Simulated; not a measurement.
# 1T-HgBr2 under 1T-TiS2, AC: dipole of the cell against applied field, fitted and tested on a withheld row

System: 1T-HgBr2 under 1T-TiS2, AC, 2 Br, 1 Hg, 2 S and 1 Ti in the cell. Cell as run: a = 3.561, b = 3.561, c = 27.567 Å, angles 90.0, 90.0, 120.0°, 6 atoms. From the study “Stack of 1T-HgBr2 under 1T-TiS2, shifted by two thirds of the diagonal in a perpendicular field”.

Method: plane-wave DFT, LDA, built-in PAW; response to a field along the normal, atoms held. The program's warnings: xc potential rough in thin density. Semilocal functionals give gaps that are too small, and excitons are not included. The field series itself is without spin-orbit coupling.

The table, with one value held back:

```
applied field (V/Å)  dipole of the cell (e·Å)
               -0.2                   -0.1412
               -0.1                   -0.0763
                  0                         ?
                0.1                    0.0525
                0.2                    0.1167
               0.35                    0.2129
```

**Question.** Fit the rows given and predict the dipole of the cell at applied field = 0 V/Å.

**Law.** In a weak field the induced dipole is proportional to the field, so the points should lie on a straight line whose intercept is the permanent dipole. In symbols, p = c0 + c1 F, with dipole of the cell in e·Å.

**Fit.** Least squares on 5 rows: the means are 0.07 for F and 0.03292 for the value; the sums about the means are Sxx = 0.198 and Sxy = 0.127453. So c1 = Sxy/Sxx = 0.643702 and c0 = 0.03292 − c1 × 0.07 = -0.012139.

```
applied field (V/Å)  computed       fit  computed − fit
               -0.2   -0.1412  -0.14088        -0.00032
               -0.1   -0.0763  -0.07651         0.00021
                0.1    0.0525   0.05223         0.00027
                0.2    0.1167   0.11660         0.00010
               0.35    0.2129   0.21316        -0.00026
```

The slope, 0.644 e Å²/V, is the response of the cell; times 14.40 eV Å it is a polarisability volume α of 9.27 Å³. Over the cell's area of 10.98 Å², 4πα/A = 10.6 Å, which in a slab model is d (1 − 1/ε).

**Prediction.** At applied field = 0 V/Å the law predicts -0.01214 e·Å. The computed value is -0.0118 e·Å, 0.00034 above the prediction. The row lies between fitted rows, so this is an interpolation. The miss is 1.4 times the rms residual of the fit, 0.00024.

Measured cost of this study's runs, whether or not they are used above (LDA, TiHgS2Br2, 6 atoms, k-mesh 18×18×1, cutoff 420 eV), all on 4 threads of Arm Neoverse V2, shared host:

| run | runs | wall time |
| --- | --- | --- |
| SCF, bands and DOS | 2 | 25 to 27 s each |
| SCF and bands | 4 | 18 s each |

[Logs are printed without paths, hosts, clocks, repeated set-up lines and the standing remarks that a program may print on its own settings, such as how far it seeks lower states.]

[Hosts, paths, dates, database ids (printed as entryN), source tags and the programs' standing remarks are cut or masked in the printed files.]

[Maps of the electrostatic potential energy from the program leave out the sawtooth potential of an applied field or a dipole correction, so their vacuum need not be flat; planar profiles and work functions include it.]
